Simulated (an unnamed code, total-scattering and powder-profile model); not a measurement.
**Cell from a noisy scan: SrTiCu**

Simulated profile: kinematic lines, pseudo-Voigt shape with a Gaussian part from the instrument and a Lorentzian part 0.9λ/(D cos θ) + 4ε tan θ from the sample; no absorption or asymmetry.

Set-up: Cu Kα1+Kα2 X-rays, λ = 1.5406 Å (Kα1); 5° to 80° in steps of 0.013°; instrument width H² = U tan²θ + V tan θ + W with U = 0.0244, V = -0.00547, W = 0.0106 deg²; strongest peak 3000 counts, Poisson noise, background 1 % of it at low angle. The phase is pure SrTiCu. A made-up structure: cell and coordinates come from a PBEsol relaxation of a made-up starting structure. Peaks picked from the smoothed scan:

```csv
2θ (°),height,FWHM (°)
18.287,3.2,0.151
24.655,5.4,0.169
30.862,100.0,0.188
36.996,17.6,0.209
43.413,29.3,0.229
44.977,1.8,0.223
54.191,13.6,0.253
58.321,19.8,0.269
62.856,7.2,0.281
71.836,8.5,0.333
79.645,4.2,0.372
```

Picked widths are read at half the prominence, so those of peaks with close neighbours or at the end of the range are artefacts. Each line has a Kα2 partner, which isn't picked apart here.

**Task.** Index the well-separated peaks and refine the cell.

On hexagonal axes (1/d² = 4(h² + hk + k²)/(3a²) + l²/c²) the peaks free of neighbours at other d are 18.287° = 001, 24.655° = 100, 30.862° = 101, 36.996° = 002, 43.413° = 110, 54.191° = 201, 58.321° = 112, 62.856° = 103, 71.836° = 211. Least squares on the picked positions gives a = 4.1663 Å, c = 4.8562 Å, r.m.s. 0.0141° in 2θ. The other picked peaks are weak, overlap or lie at the end of the range, and are left out of the fit. Where Kα1 and Kα2 aren't resolved the maximum lies above the Kα1 position, which biases the cell low.

The simulation used a = 4.1673 Å, c = 4.8566 Å in P-6m2, with crystallites of 100 nm; 17 lines above 0.2 % of the strongest lie in the range and 11 maxima were picked. The fitted edges miss the true ones by up to 0.0009 Å.

In the true structure no condition holds for general hkl: the lattice is primitive. The space group sets no further condition on zones or rows. Absences alone leave P3, P-3, P312, P321, P3m1, P31m, P-31m, P-3m1, P6, P-6, P6/m, P622, P6mm, P-6m2, P-62m and P6/mmm; intensities must choose among them.

Measured cost: 52 s on 4 threads of Arm Neoverse N1, shared host (unnamed code, cell relaxation, PBEsol, spin-polarised, SrTiCu, 3 atoms, k-mesh 7×7×6, cutoff 420 eV).

[Logs are printed without paths, hosts, clocks, repeated set-up lines and the standing remarks that a program may print on its own settings, such as how far it seeks lower states.]

[A formula made up here can match a known compound.]
